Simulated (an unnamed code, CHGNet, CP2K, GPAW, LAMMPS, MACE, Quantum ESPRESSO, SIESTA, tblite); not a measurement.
# Running glassy 25SiO2-50B2O3-12CaO-12Na2O (mol %) (62 atoms) with GPAW, part 2 of 2

Aim: run glassy 25SiO2-50B2O3-12CaO-12Na2O (mol %) (62 atoms) in GPAW and see how near its forces come to a plane-wave reference.

Program: GPAW 26.7.0; the method stands at each step. Banners, paths, timers and routine set-up lines are dropped from the logs unmarked, and long logs keep their key lines alone; longer cuts are marked.

So far. Step 3 (PBE, LCAO dzp, h 0.25 Å): Against the first run (21 %), the force difference from the reference is 45 %: the grid matters here. Step 4 (PBE, LCAO dzp, h 0.18 Å, other mixer settings): Against the first run (21 %), the force difference from the reference is 21 % (13 SCF steps against 9): another solver or mixer reaches the same state.

**5. PBE, LCAO szp(dzp), h 0.18 Å**

Method: Kohn-Sham DFT, PBE, PAW, atomic orbitals (szp(dzp)).

The input, run.py:

```python
import numpy as np
from ase.io import read
from gpaw import GPAW, FermiDirac

atoms = read("structure.xyz")
atoms.calc = GPAW(
    mode="lcao",
    basis="szp(dzp)",
    h=0.18,
    xc="PBE",
    kpts={"size": (1, 1, 1), "gamma": True},
    occupations=FermiDirac(0.05),
    maxiter=200,
    symmetry={"point_group": False},
    txt="gpaw.txt",
)
energy = atoms.get_potential_energy(force_consistent=True)
forces = atoms.get_forces()
print(f"energy {energy:.6f} eV")
print("forces (eV/A)")
for i, (a, f) in enumerate(zip(atoms, forces)):
    print(f"{i:4d} {a.symbol:2s} {f[0]:10.5f} {f[1]:10.5f} {f[2]:10.5f}")
print(f"Fermi level {atoms.calc.get_fermi_level():.4f} eV")
for k in range(len(atoms.calc.get_ibz_k_points())):
    for s in range(atoms.calc.get_number_of_spins()):
        e = atoms.calc.get_eigenvalues(kpt=k, spin=s)
        n = np.searchsorted(e, atoms.calc.get_fermi_level())
        print(f"k {k} spin {s} levels about the Fermi level:", np.round(e[max(n - 6, 0):n], 4).tolist(), "|", np.round(e[n:n + 6], 4).tolist())
```

The input, structure.xyz:

```xyz
62
Lattice="8.94046 0.00000 0.00000 0.00000 8.94046 0.00000 0.00000 0.00000 8.94046" Properties=species:S:1:pos:R:3 pbc="T T T"
[... 62 atom lines left out: the same atoms as in the first run ...]
```

The run is started by

```
> OMP_NUM_THREADS=1 python run.py > output.txt
```

The log of the run:

```text
energy -416.744637 eV
forces (eV/A)
   0 Si   -1.22809    1.13498   -1.10711
   1 Si   -1.16824   -0.47663   -1.32112
   2 Si    2.19047   -0.38943    1.33414
   3 Si    0.62822    0.32301    0.06070
   4 B     0.48801    0.91501    0.32827
   5 B    -3.32329   -0.26913    2.67061
   6 B    -2.16398    0.91788   -1.54205
   7 B     0.74717    0.14667    0.46878
   8 B     2.44118    0.19047    2.79282
   9 B    -0.71887   -1.18629   -0.59774
  10 B    -0.32948   -0.42392    1.13315
  11 B    -2.22767   -0.91861    0.62024
[...]
57 O     1.45039   -0.13179    0.20560
  58 O    -0.04197    1.28082    1.29049
  59 O     0.02342   -0.46667   -1.79035
  60 O    -2.09461    0.33447    3.26924
  61 O    -1.00208   -0.70786    1.63150
Fermi level 3.7556 eV
k 0 spin 0 levels about the Fermi level: [1.9289, 2.0459, 2.0843, 2.1952, 2.3087, 2.537] | [6.2746, 6.6121, 6.8885, 7.4624, 7.5168, 7.7924]
```

gpaw.txt:

```text
Input parameters:
  mode=LCAO(),
  basis={'default': 'szp(dzp)'},
  h=0.18,
  kpts=MonkhorstPack(size=(1, 1, 1), gamma=True),
  maxiter=200,
  occupations=Occupations(name='fermi-dirac', width=0.05, fixmagmom=False),
  symmetry=Symmetry(point_group=False),
  xc=XC(name='PBE')
[... lines left out ...]
  Fermi-Dirac:
[... lines left out ...]
convergence criteria:
- Maximum [total energy] change in last 3 cyles: 0.0005 eV / valence electron
[... lines left out ...]
Converged in 9 steps
[... lines left out ...]
  Free energy:    -416.744637
[... lines left out ...]
Fermi level: 3.756
[... lines left out ...]
|          0 |       -37.262 |     2.000 |
|        ... |               |           |
|        156 |         1.754 |     2.000 |
|        157 |         1.845 |     2.000 |
[...]
|        171 |         7.972 |     0.000 |
|        ... |               |           |
|        200 |        11.642 |     0.000 |
Gap: 3.738 eV
Transition (v -> c):
  (s=0, k=0, n=163, [0.00, 0.00, 0.00]) -> (s=0, k=0, n=164, [0.00, 0.00, 0.00])
No difference between direct/indirect transitions
```

Numbers from this run, and their distance from the reference:

```yaml
r_m_s_force_component: 1.231 eV/Å
r_m_s_difference_of_force_components: 447.8 meV/Å
longest_difference_of_force_vectors: 1641 meV/Å
force_difference_over_r_m_s_force: 43.08 %
slope_of_forces_against_the_reference_s: 1.109
correlation_of_force_components: 0.936
spacing_of_highest_filled_and_lowest_empty_level: 3.738 eV
gap_difference: -0.0355 eV
```

This is a coarse setting, run to see what it loses.

Against the first run (21 %), the force difference from the reference is 43 %, with 576 basis functions against 854: the smaller basis costs accuracy.

The forces add up to 0.79 eV/Å instead of zero, usually a sign of too coarse a grid.

**6. Side by side**

Differences are against the plane-wave reference, forces as r.m.s. over components; share is that over the reference's r.m.s. force, slope the least-squares factor from reference forces to these. Total energies of different programs have different zeros and aren't compared.

```tsv
run	Δ force, r.m.s. (meV/Å)	share (%)	slope	Δ gap (eV)
reference	-	-	-	-
GPAW PBE, LCAO dzp, h 0.18 Å	216	20.8	1.048	-0.0696
GPAW PBE, LCAO dzp, h 0.25 Å (coarse)	463	44.6	1.068	-0.0737
GPAW PBE, LCAO dzp, h 0.18 Å, other mixer settings	216	20.8	1.047	-0.0698
GPAW PBE, LCAO szp(dzp), h 0.18 Å (coarse)	448	43.1	1.109	-0.0355
```

Rows marked coarse were listed beforehand as settings not expected to be converged; some can still land near the reference.

Symmetry, cutoffs, thresholds, outputs and thread counts weren't matched or tuned between programs.

Within one program, basis, potentials and functional, energies share a zero. Each run against its twin at the usual cutoff or grid and solver:

```tsv
run	twin	Δ energy (meV/atom)	Δ force, r.m.s. (meV/Å)
GPAW PBE, LCAO dzp, h 0.25 Å	LCAO dzp, h 0.18 Å	325	397
GPAW PBE, LCAO dzp, h 0.18 Å, other mixer settings	LCAO dzp, h 0.18 Å	0	1.08
```

**7. What came out**

```yaml
nearest_in_forces: a tie at 21 % of 2 runs: GPAW PBE, LCAO dzp, h 0.18 Å; GPAW PBE, LCAO dzp, h 0.18 Å, other mixer settings
```

The PBE runs in local orbitals, coarse settings apart, differ by 21 % in each run; basis, grid and potentials can all enter. Runs with settings chosen to be coarse differ by 43 % (GPAW PBE, LCAO szp(dzp), h 0.18 Å) to 45 % (GPAW PBE, LCAO dzp, h 0.25 Å), their programs' other errors included. At the same functional, gaps differ from the reference's 3.77 eV by between -0.07 and -0.04 eV. The potentials hold different valence shells: 336 electrons in the reference, 328 in GPAW; this bears on differences. The quench rate of 20 K/ps is many orders above laboratory rates, so the cell is likely richer in defects and strain than a real sample. The network of bonds at the start is that of the classical potential that made the cell, and needn't be the one that DFT or experiment would give. The electronic-structure runs sample only Γ, in a cell whose shortest periodic width is 9 Å.

[Also dropped from logs without a mark: logging warnings of Python, and SIESTA's first energy breakdown and zero terms.]

[Logs are printed without paths, hosts, clocks, repeated set-up lines and the standing remarks that a program may print on its own settings, such as how far it seeks lower states.]

[Hosts, paths, dates, database ids (printed as entryN), source tags and the programs' standing remarks are cut or masked in the printed files.]

[This study's Quantum ESPRESSO runs used version 7.5.]
